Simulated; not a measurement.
```
! title: Simulated STM of Pt(110)-(1x2)-Sb, longbridge site
! method: plane-wave DFT, r2SCAN, built-in PAW; Tersoff-Hamann images (and 4 further levels or steps)
! program: unnamed code
! settings of one run: cutoff 500 eV, 8×22×1 k-mesh, Fermi-Dirac occupations, smearing width 0.05 eV, surface Pt(110)-(1x2)-Sb, longbridge site, biases (-0.1, -0.5, -1, 0.1, 0.5, 1) V, heights (2.5, 4) Å, PAW set soft 2
! cost: 6 runs, 26 min in all on 4 threads of Arm Neoverse V1, shared host (the runs of this entry)
! notes: The program’s warnings: published levels not confirmed and xc potential rough in thin density. Windows of 0.1 eV or less hold few states of the mesh, so their images are sensitive to sampling. The in-plane cell was held at the value typed in, not relaxed. Spin-orbit coupling is left out, which matters for the bands of elements this heavy.
! work function: 4.50 eV
! filled states, sample bias -0.1 V, setpoint the mean density at 4 Å: corrugation 1.7 Å, highest over Sb
! filled states, sample bias -0.5 V, setpoint the mean density at 4 Å: corrugation 1.7 Å, highest over Sb
! filled states, sample bias -1 V, setpoint the mean density at 4 Å: corrugation 1.6 Å, highest over Sb
! empty states, sample bias +0.1 V, setpoint the mean density at 4 Å: corrugation 1.3 Å, highest over Sb
! empty states, sample bias +0.5 V, setpoint the mean density at 4 Å: corrugation 1.4 Å, highest over Sb
! empty states, sample bias +1 V, setpoint the mean density at 4 Å: corrugation 1.5 Å, highest over Sb
CELL_PARAMETERS angstrom
7.84000 0.00000 0.00000
0.00000 2.77186 0.00000
0.00000 0.00000 24.54956
ATOMIC_POSITIONS crystal
Pt 0.00000 0.00000 0.34624
Pt 0.50000 0.00000 0.34624
Pt 0.25000 0.50000 0.40269
Pt 0.75000 0.50000 0.40269
Pt 0.99425 0.00000 0.46045
Pt 0.50575 0.00000 0.46045
Pt 0.25000 0.50000 0.51572
Pt 0.75000 0.50000 0.52532
Pt 0.00923 0.00000 0.57407
Pt 0.49077 0.00000 0.57407
Sb 0.25000 0.00000 0.64612
```

[Logs are printed without paths, hosts, clocks, repeated set-up lines and the standing remarks that a program may print on its own settings, such as how far it seeks lower states.]

[Hosts, paths, dates, database ids (printed as entryN), source tags and the programs' standing remarks are cut or masked in the printed files.]
